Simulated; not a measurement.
# 1T-PbClBr monolayer in a perpendicular field, part 2 of 2

What dipole does a perpendicular field induce in the 1T-PbClBr monolayer, and does the gap follow? A positive field points along +c.

Plane-wave DFT, PBE-D3(BJ), built-in PAW.

So far, gap on the k-mesh (eV): step 2 (relaxation) 2.98.

**3. Single point, field 0, start network**

A sawtooth potential applies the field, turning back in the middle of the vacuum. With the dipole correction the typed value is the field outside the slab. The induced dipole is small, so the SCF threshold is tight.

The cell differs from the one that the last finished run ended in (c 36.992 → 21.224 Å).

File input.yaml:

```yaml
crystal:
  lattice:
    - [4.3606049173, 0.0, 0.0]
    - [-2.1803024587, 3.7763946343, 0.0]
    - [0.0, 0.0, 21.2238066042]
  atoms:
    - { symbol: Br, position: [0.6666666667, 0.3333333333, 0.4240521113] }
    - { symbol: Pb, position: [0.0, 0.0, 0.5056693937] }
    - { symbol: Cl, position: [0.3333333333, 0.6666666667, 0.5759478887] }
kpoints:
  mp_grid: { grid: [18, 18, 1] }
  band_path:
    path: [[0, 0, 0], [0.5, 0, 0], [0.33333333, 0.33333333, 0], [0, 0, 0]]
    npoints: 16
hamiltonian:
  xc: pbe
  dispersion: d3bj
scf:
  occupations: { method: fermi_dirac, width: 0.02585 }
  convergence: { dr2_threshold: 1.0e-10 }
efield:
  axis: 3
  dipole_correction: true
  ramp_position: 0.97
  ramp_width: 0.06
  amplitude: 0
output:
  dos: { projected: true, e_range: [-6, 5] }
  write_potential: true
  write_density: true
  volumetric_format: npy
  elf: true
```

Run with:

```sh
> dft run input.yaml --threads 2 --pin off --max-ram 3072MiB --backend cpu --events-out ev --progress --plain --runs-dir out
```

Numbers of over 12 decimals in the logs are rounded to 6 here.

What it wrote:

```text
[...]
Crystal: 3 atoms, lattice volume = 349.500 Å³
Basis set: ecut = 420 eV, 6917 PW (Γ)
Bands: 18, of which v1, the nominal top of the filled ones, is band 14 counted from 1 (13 counted from 0)
Symmetry: 6 space group operations
[...]
k-points: 37 of 324 (time reversal used)
[...]
SCF iter   1: F=—  HF=-15772.681714 eV  |F-HF|=—  |Δ(HF+E_count)|=         —  Δρ=3.68e-4  dr2=7.88e-4  ethr=1.77e-3  p=-0.008 e·Å  D=-4.39e-3 V/Å  ΔV_dip=0.09 eV  dr2_dipole=4.79e-5  V_vac-E_F(+/−)=5.71/5.62 eV  ⟨swp⟩=8.7  Hψ=4555  notcnv=0
efield: sawtooth ramp at fractional position 0.9700 (set: `efield.ramp_position`, or a place that a band, a saddle search or an elastic batch's reference lends), width 0.0600; the density the first Hamiltonian is built on has a dipole p = -0.008 e·Å; the dipole correction subtracts the counter field D = -4.39e-3 V/Å, which shifts the + side's vacuum level by +0.09 eV against the − side's; the planar-averaged density in the ramp window peaks in size at 2.3e-6 e/Å³
[...]
SCF iter   2: F=—  HF=-15772.682371 eV  |F-HF|=—  |Δ(HF+E_count)|=   6.57e-4  Δρ=2.07e-4  dr2=4.64e-4  ethr=2.81e-6  p=-0.004 e·Å  D=-2.13e-3 V/Å  ΔV_dip=0.05 eV  dr2_dipole=6.89e-5  V_vac-E_F(+/−)=5.67/5.63 eV  ⟨swp⟩=3.5  Hψ=2037  notcnv=0
[...]
SCF iter   9: F=-15772.682621 eV  HF=-15772.682621 eV  |F-HF|=7.46e-11  |Δ(HF+E_count)|=  2.76e-10  Δρ=7.00e-8  dr2=2.37e-11  ethr=1.00e-12  p=-0.007 e·Å  D=-3.81e-3 V/Å  ΔV_dip=0.08 eV  dr2_dipole=9.64e-15  V_vac-E_F(+/−)=5.68/5.60 eV  ⟨swp⟩=4.9  Hψ=1979  notcnv=0
SCF 1 converged in 9 iterations: F = -15772.682621 eV  dr2 = 2.37e-11
[...]
NSCF: frozen V_eff on 49 k-points
efield: sawtooth ramp at fractional position 0.9700 (kept from the solve that this one continues, or follows in the run), width 0.0600; the density the first Hamiltonian is built on has a dipole p = -0.007 e·Å; the dipole correction subtracts the counter field D = -3.81e-3 V/Å, which shifts the + side's vacuum level by +0.08 eV against the − side's; the planar-averaged density in the ramp window peaks in size at 9.6e-8 e/Å³
[...]
SCF converged after 9 iterations
Free energy (F): -15772.682621 eV
[...]
Internal energy: -15772.682621 eV  (E = F + TS)
E sigma→0 (E₀):  -15772.682621 eV
Fermi energy:    -2.749886 eV
Dipole field:    D = -0.003807 V/Å  (p = -0.007353 e·Å, saw-weighted, corrected)
Work function:   Φ+ = 5.6818 eV   Φ− = 5.6010 eV
Levels:          The Fermi level and band energies are counted from a zero that moves with the ramp; work functions are not
[...]
--- Band table (eV; the first three rows and the last of 37) ---
  k-point 0: bands = [... 10 lower, -5.3969, -5.0535, -5.0535, -4.7071, -1.2934, 0.3760, 0.3760, 2.2709]
  k-point 1: bands = [... 10 lower, -5.3920, -5.1332, -5.0579, -4.6417, -1.2095, 0.3096, 0.4023, 2.3400]
  k-point 2: bands = [... 10 lower, -5.4072, -5.2775, -5.0703, -4.5252, -0.9934, 0.1780, 0.4753, 2.5002]
  k-point 36: bands = [... 10 lower, -6.4135, -5.3586, -5.2351, -4.2776, 0.4642, 0.5825, 0.9846, 4.2047]
```

It took 39 s on 2 threads of Arm Neoverse N1, shared host; peak memory 0.65 GiB; 77 s of CPU time.

In the SCF lines HF is the Harris–Foulkes energy and dr2 the Hartree energy of the density residual, in eV; the loop may stop once dr2 is under the threshold and the program's other checks hold. Hψ counts applications of the Hamiltonian.

This step gave:

```
dipole along the normal            : -0.007353 e·Å
gap along the path                 : 2.984 eV
smallest direct gap along the path : 3.414 eV
step between the vacuum levels     : 0.08079 eV
ionisation energy, upper face      : 7.209 eV
electron affinity, upper face      : 4.225 eV
ionisation energy, lower face      : 7.129 eV
gap, the smaller of path and mesh  : 2.984 eV
```

Running mean over a fixed 2.5 Å (it still follows the layers) of the planar mean; the ramp of the sawtooth is left out. The electron's electrostatic potential energy less the Fermi level by z:

| z (Å) | electron's electrostatic potential energy less the Fermi level (eV) |
| --- | --- |
| 3.0 | 5.60 |
| 3.5 | 5.60 |
| 4.0 | 5.60 |
| 4.5 | 5.60 |
| 5.0 | 5.60 |
| 5.5 | 5.60 |
| 6.0 | 5.58 |
| 6.5 | 5.52 |
| 7.0 | 5.18 |
| 7.5 | 3.82 |
| 8.0 | 1.61 |
| 8.5 | -0.173 |
| 9.0 | -1.85 |
| 9.5 | -3.84 |
| 10.0 | -4.80 |
| 10.5 | -4.43 |
| 11.0 | -4.36 |
| 11.5 | -4.02 |
| 12.0 | -2.16 |
| 12.5 | 0.0726 |
| 13.0 | 1.91 |
| 13.5 | 3.66 |
| 14.0 | 5.07 |
| 14.5 | 5.56 |
| 15.0 | 5.66 |
| 15.5 | 5.68 |
| 16.0 | 5.68 |
| 16.5 | 5.68 |
| 17.0 | 5.68 |
| 17.5 | 5.68 |
| 18.0 | 5.68 |

The density of states has structure finer than the step of the table below, so its rows give means over 0.25 eV, whole bins alone (the curve runs from -6 to 3.43 eV). Peaks (eV: height): -4.150: 9.32, -3.270: 8.06, -2.550: 23.7, -2.440: 43.0, -1.640: 13.5.

Density of states against energy, zero at the Fermi level of the run, which the smearing sets inside the gap; means over each step:

energy (eV), density of states (states/eV a cell) and a bar:
```
    -4.50        0.0 
    -4.25        3.6 #######
    -4.00        3.3 ######
    -3.75        3.6 #######
    -3.50        4.7 #########
    -3.25        5.4 ##########
    -3.00        2.5 #####
    -2.75        2.2 ####
    -2.50       15.9 ##############################
    -2.25        1.4 ###
    -2.00        0.2 
    -1.75        5.4 ##########
    -1.50        2.3 ####
    -1.25        0.0 
    -1.00        0.0 
    -0.75        0.0 
    -0.50        0.0 
    -0.25        0.0 
     0.00        0.0 
     0.25        0.0 
     0.50        0.0 
     0.75        0.0 
     1.00        0.0 
     1.25        0.0 
     1.50        0.2 
     1.75        0.4 #
     2.00        0.6 #
     2.25        2.5 #####
     2.50        1.9 ####
     2.75        2.0 ####
     3.00        2.9 #####
     3.25        3.2 ######
```

Projected DOS per atom over height of the atomic layer and energy from the Fermi level. Layers: Br Pb Cl from below.

Ten even steps from '_' (0.0 states/eV) to '@' (4.9 states/eV), each cell a mean:
```
__==__
__--__
__--__
______
______
______
______
______
______
______
______
--..::
..____
@@__==
--__::
::..++
....==
::..--
______
______
______
______
```
Columns: height of the atomic layer (Å) from 9 to 12.2 (not evenly spaced); rows upwards: energy from the Fermi level (eV) from -5.96 to 3.4.

Electronic bands along the path, in eV, zero at the Fermi level of the run, which the smearing sets inside the gap:

| point | band 11 | band 12 | band 13 | band 14 | band 15 | band 16 | band 17 | band 18 |
| --- | --- | --- | --- | --- | --- | --- | --- | --- |
| Γ | -2.65 | -2.30 | -2.30 | -1.96 | 1.46 | 3.13 | 3.13 | 5.02 |
| halfway | -3.04 | -2.54 | -2.38 | -1.65 | 2.19 | 3.12 | 3.50 | 5.70 |
| M | -3.26 | -2.49 | -2.45 | -1.89 | 2.30 | 3.74 | 3.82 | 5.83 |
| halfway | -3.39 | -2.58 | -2.47 | -1.66 | 2.73 | 3.52 | 3.79 | 6.22 |
| K | -3.66 | -2.61 | -2.49 | -1.53 | 3.21 | 3.33 | 3.73 | 6.95 |
| halfway | -3.00 | -2.59 | -2.44 | -1.59 | 2.62 | 2.85 | 3.61 | 5.96 |
| Γ | -2.65 | -2.30 | -2.30 | -1.96 | 1.46 | 3.13 | 3.13 | 5.02 |

Electrostatic potential energy in the ca plane at fractional y = 0.000, with atoms of Pb within 0.2 Å of it. With pseudopotentials it is smooth inside the atoms' cores, unlike the true potential.

Ten even steps from '0' (-36 eV) to '9' (3 eV), each cell a mean:
```
99999999999999998500000689999999999999999999
99999999999999998730004789999999999999999999
99999999999999999876567899999999999999999999
99999999999999999988888999999999999999999999
99999999999999999999999999999999999999999999
99999999999999989999999999999999999999999999
99999999999999999999899999999999999999999999
99999999999999999887778999999999999999999999
99999999999999998862136899999999999999999999
99999999999999998610001689999999999999999999
99999999999999998500200589999999999999999999
```
Columns run along c (16.0 Å, from fractional 0.16 to 0.92 of the cell; values clipped at the 3rd and 97th percentile), rows up along a (4.4 Å). Atoms in or near the plane, at fractional coordinates: Pb at (0.51, 0.00).

ELF in the ca plane at fractional y = 0.000, with atoms of Pb within 0.2 Å of it. It is the smooth field of the valence electrons, not physical close to the nuclei.

Ten even steps from '0' (0.00) to '9' (0.76), each cell a mean:
```
00000000000000000000145200453100000000000000
00000000000000000000124544542000000000000000
00000000000000001233222444321111000000000000
00000000000000013578742111124654200000000000
00000000000000125799984100268876310000000000
00000000000000125799985101378986310000000000
00000000000000024689863111247775310000000000
00000000000000012456422233212332100000000000
00000000000000000111123555421000000000000000
00000000000000000000135422552000000000000000
00000000000000000000145100354100000000000000
```
Columns run along c (16.0 Å, from fractional 0.09 to 0.84 of the cell), rows up along a (4.4 Å). Atoms in or near the plane, at fractional coordinates: Pb at (0.51, 0.00).

Valence density in the ca plane at fractional y = 0.000, with atoms of Pb within 0.2 Å of it. It is the smooth field of the valence electrons, not physical close to the nuclei.

Ten steps, logarithmic in the rise over the least value, from '0' (0.00 × 1e0 e/Å³) to '9' (8.83 × 1e0 e/Å³), each cell a mean:
```
00000000000000000000135899742000000000000000
00000000000000000000124676531000000000000000
00000000000000000001112333221100000000000000
00000000000000000011211111111110000000000000
00000000000000000112221111122210000000000000
00000000000000000122221101122210000000000000
00000000000000000112221111112110000000000000
00000000000000000011111222211100000000000000
00000000000000000000113455421000000000000000
00000000000000000000125788631000000000000000
00000000000000000000136899742000000000000000
```
Columns run along c (16.0 Å, from fractional 0.09 to 0.84 of the cell), rows up along a (4.4 Å). Atoms in or near the plane, at fractional coordinates: Pb at (0.51, 0.00).

The gap is 2.98 eV, with the valence edge 7.21 eV and the conduction edge 4.23 eV under the upper vacuum level. Spin-orbit coupling, left out in this run, matters for the bands of elements this heavy.

**4. Single point, field 0.1 V/Å**

Changes to input.yaml since step 3:

```diff
@@ -23,7 +23,6 @@
   dipole_correction: true
-  ramp_position: 0.97
-  ramp_width: 0.06
-  amplitude: 0
+  ramp_position: 0.9397
+  ramp_width: 0.1121
+  amplitude: 0.1
 output:
-  dos: { projected: true, e_range: [-6, 5] }
   write_potential: true
@@ -31,2 +30 @@
   volumetric_format: npy
-  elf: true
```

What it wrote:

```text
[...]
Crystal: 3 atoms, lattice volume = 349.500 Å³
Basis set: ecut = 420 eV, 6917 PW (Γ)
Bands: 18, of which v1, the nominal top of the filled ones, is band 14 counted from 1 (13 counted from 0)
Symmetry: 6 space group operations
[...]
k-points: 37 of 324 (time reversal used)
[...]
--- Band table (eV; the first three rows and the last of 37) ---
  k-point 0: bands = [... 10 lower, -5.3806, -5.0738, -5.0738, -4.7205, -1.2927, 0.3771, 0.3771, 2.0839]
  k-point 1: bands = [... 10 lower, -5.3764, -5.1533, -5.0775, -4.6537, -1.2088, 0.3101, 0.4034, 2.1370]
  k-point 2: bands = [... 10 lower, -5.3939, -5.2954, -5.0884, -4.5346, -0.9922, 0.1773, 0.4764, 2.2640]
  k-point 36: bands = [... 10 lower, -6.4103, -5.3530, -5.2479, -4.2787, 0.4641, 0.5812, 0.9876, 4.1721]
[key lines of the parts left out:]
SCF converged after 11 iterations
Free energy (F): -15772.683893 eV
Fermi energy:    -2.750431 eV
Dipole field:    D = 0.016971 V/Å  (p = 0.032780 e·Å, saw-weighted, corrected)
```

Elapsed: 41 s, on 2 threads; peak memory 0.64 GiB.

The dipole is 0.0328 e·Å, 0.0401 e·Å from its value without field, and the gap 2.986 eV.

**5. Single point, field -0.1 V/Å**

Changes to input.yaml since step 4:

```diff
@@ -25,3 +25,3 @@
   ramp_width: 0.1121
-  amplitude: 0.1
+  amplitude: -0.1
 output:
```

What it wrote:

```text
[...]
Crystal: 3 atoms, lattice volume = 349.500 Å³
Basis set: ecut = 420 eV, 6917 PW (Γ)
Bands: 18, of which v1, the nominal top of the filled ones, is band 14 counted from 1 (13 counted from 0)
Symmetry: 6 space group operations
[...]
k-points: 37 of 324 (time reversal used)
[...]
--- Band table (eV; the first three rows and the last of 37) ---
  k-point 0: bands = [... 10 lower, -5.4152, -5.0333, -5.0333, -4.6923, -1.2943, 0.3748, 0.3748, 2.1631]
  k-point 1: bands = [... 10 lower, -5.4094, -5.1129, -5.0381, -4.6283, -1.2106, 0.3089, 0.4011, 2.2177]
  k-point 2: bands = [... 10 lower, -5.4225, -5.2584, -5.0520, -4.5148, -0.9950, 0.1781, 0.4743, 2.3468]
  k-point 36: bands = [... 10 lower, -6.4172, -5.3635, -5.2221, -4.2762, 0.4642, 0.5837, 0.9815, 4.2142]
[key lines of the parts left out:]
SCF converged after 11 iterations
Free energy (F): -15772.685363 eV
Fermi energy:    -2.749309 eV
Dipole field:    D = -0.024579 V/Å  (p = -0.047474 e·Å, saw-weighted, corrected)
```

The job ended after 41 s (2 threads; peak memory 0.64 GiB).

The dipole is -0.0475 e·Å, -0.0401 e·Å from its value without field, and the gap 2.982 eV.

**6. Response, atoms held**

This step: plane-wave DFT, PBE-D3(BJ), built-in PAW; response to a field along the normal, atoms held.

The dipoles give the slope, and the difference of two potentials shows where the field is screened.

This step gave:

* equivalent conductor thickness p/(ε₀AE): 4.409 Å
* distance between the outer atoms: 3.224 Å

The dipole of the cell by applied field:

| applied field (V/Å) | dipole of the cell (e·Å) |
| --- | --- |
| -0.1000 | -0.0475 |
| 0.0000 | -0.00735 |
| 0.1000 | 0.0328 |

Local field over the applied field, running mean. From the potentials at -0.1 and 0.1 V/Å; running mean over 2.5 Å. Table of local field over applied field by z:

| z (Å) | local field over applied field |
| --- | --- |
| 4.13 | 1.000 |
| 4.42 | 1.000 |
| 4.86 | 0.999 |
| 5.16 | 0.997 |
| 5.60 | 0.992 |
| 5.90 | 0.984 |
| 6.19 | 0.969 |
| 6.63 | 0.923 |
| 6.93 | 0.871 |
| 7.22 | 0.799 |
| 7.66 | 0.668 |
| 7.96 | 0.573 |
| 8.40 | 0.428 |
| 8.70 | 0.338 |
| 8.99 | 0.261 |
| 9.43 | 0.182 |
| 9.73 | 0.155 |
| 10.02 | 0.140 |
| 10.46 | 0.133 |
| 10.76 | 0.138 |
| 11.20 | 0.164 |
| 11.50 | 0.192 |
| 11.79 | 0.233 |
| 12.23 | 0.327 |
| 12.53 | 0.409 |
| 12.82 | 0.501 |
| 13.26 | 0.642 |
| 13.56 | 0.730 |
| 14.00 | 0.846 |
| 14.30 | 0.905 |
| 14.59 | 0.946 |
| 15.03 | 0.979 |
| 15.33 | 0.989 |
| 15.62 | 0.995 |
| 16.07 | 0.998 |
| 16.36 | 0.999 |
| 16.80 | 1.000 |
| 17.10 | 1.000 |

Electrons, planar mean, per unit field. Induced electron density against z:

| z (Å) | induced electron density (e/Å³ per V/Å) |
| --- | --- |
| 4.13 | 7.5e-7 |
| 4.42 | 1.6e-6 |
| 4.86 | 5.2e-6 |
| 5.16 | 1.1e-5 |
| 5.60 | 3.4e-5 |
| 5.90 | 6.9e-5 |
| 6.19 | 1.4e-4 |
| 6.63 | 3.7e-4 |
| 6.93 | 6.9e-4 |
| 7.22 | 0.00122 |
| 7.66 | 0.00247 |
| 7.96 | 0.00321 |
| 8.40 | 0.00256 |
| 8.70 | 0.00154 |
| 8.99 | 9.8e-4 |
| 9.43 | 4.7e-4 |
| 9.73 | -4.1e-5 |
| 10.02 | -3.6e-4 |
| 10.46 | -3.2e-4 |
| 10.76 | 6.7e-5 |
| 11.20 | 3.2e-4 |
| 11.50 | -2.3e-4 |
| 11.79 | -9.1e-4 |
| 12.23 | -0.00136 |
| 12.53 | -0.00187 |
| 12.82 | -0.00267 |
| 13.26 | -0.00278 |
| 13.56 | -0.00196 |
| 14.00 | -8.9e-4 |
| 14.30 | -4.8e-4 |
| 14.59 | -2.5e-4 |
| 15.03 | -8.8e-5 |
| 15.33 | -4.2e-5 |
| 15.62 | -2.0e-5 |
| 16.07 | -6.3e-6 |
| 16.36 | -2.9e-6 |
| 16.80 | -8.7e-7 |
| 17.10 | -3.8e-7 |

The smaller of the gaps on the path and on the k-mesh, counted as 0 under 0.03 eV. The gap stays at 2.98 eV for applied field from -0.1 to 0.1 V/Å.

By hand: between -0.1 and 0.1 V/Å the dipole changes by 0.08025 e·Å, a slope of 0.4013 e·Å²/V. A perfect conductor of thickness t has p = ε₀AEt, so t = 180.95 × 0.4013 / 16.467 = 4.41 Å (e/ε₀ = 180.95 V·Å, A in Å²).

The induced dipole is that of a conductor 4.41 Å thick.

**7. Results**

| Quantity | Value |
| --- | --- |
| gap without field | 2.98 eV |
| ionisation energy, upper face | 7.21 eV |
| electron affinity, upper face | 4.23 eV |
| step between the vacuum levels | 0.0808 eV |
| equivalent conductor thickness, atoms held | 4.41 Å |

What this shows: The induced dipole equals that of a perfect conductor 4.41 Å thick, while the outer atoms lie 3.22 Å apart; an out-of-plane ε follows only once a thickness t is chosen, by 1 − 1/ε = 4.41 Å / t. The two faces differ: the vacuum level above lies 0.08 eV higher than the one below. The gap stays within 0.01 eV of 2.98 eV over the fields run, up to 0.1 V/Å in size. Semilocal functionals give gaps that are too small, and excitons are not included. Spin-orbit coupling is left out, which matters for the bands of elements this heavy.

[Logs are printed without paths, hosts, clocks, repeated set-up lines and the standing remarks that a program may print on its own settings, such as how far it seeks lower states.]

[Hosts, paths, dates, database ids (printed as entryN), source tags and the programs' standing remarks are cut or masked in the printed files.]

[Maps of the electrostatic potential energy from the program leave out the sawtooth potential of an applied field or a dipole correction, so their vacuum need not be flat; planar profiles and work functions include it.]

[The density of states shown here was stored with 400 of the rows of the run's finer table, so its peaks can read low, often by over a quarter, or be missed, and its means over a window can be off by a tenth or more.]
